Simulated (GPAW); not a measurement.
Records of electronic-structure calculations.

```cif
data_ag4co
_symmetry_space_group_name_H-M 'P 1'
_symmetry_Int_Tables_number 1
_cell_length_a 2.8921
_cell_length_b 2.8921
_cell_length_c 24.9663
_cell_angle_alpha 90.000
_cell_angle_beta 90.000
_cell_angle_gamma 90.000
_cell_volume 208.82
loop_
_atom_site_label
_atom_site_type_symbol
_atom_site_fract_x
_atom_site_fract_y
_atom_site_fract_z
_atom_site_occupancy
Ag1 Ag 0.50000 0.50000 0.32043 1
Ag2 Ag 0.00000 0.00000 0.40234 1
Ag3 Ag 0.50000 0.50000 0.48762 1
Ag4 Ag 0.00000 0.00000 0.57348 1
C5 C 0.50000 0.00000 0.64261 1
O6 O 0.50000 0.00000 0.68897 1
_calc_subject 'Work function of CO/Ag(100) at several levels'
_calc_method 'GPAW, PAW setups; slab in vacuum (and 2 further levels or steps)'
_calc_program 'GPAW 26.7.0'
_calc_settings_of_one_run 'mode pw, cutoff 500 eV, PBE, k mesh (11, 11), fermi-dirac smearing, smearing width 0.1 eV, nbands 160, dipole on, probe 5.8 Å'
_calc_cost '10 runs, 3.6 h in all on 1 thread of Arm Neoverse V1, shared host (the runs of this entry)'
_calc_notes 'The in-plane lattice was kept as typed, which isn’t the functional’s own and leaves some strain; spin-orbit coupling and temperature are left out.'
_calc_work_function_upper_and_lower_face '5.423 and 4.299 eV'
_calc_dipole_along_the_normal '-0.0514 e Å'
```

[Logs are printed without paths, hosts, clocks, repeated set-up lines and the standing remarks that a program may print on its own settings, such as how far it seeks lower states.]

[Hosts, paths, dates, database ids (printed as entryN), source tags and the programs' standing remarks are cut or masked in the printed files.]
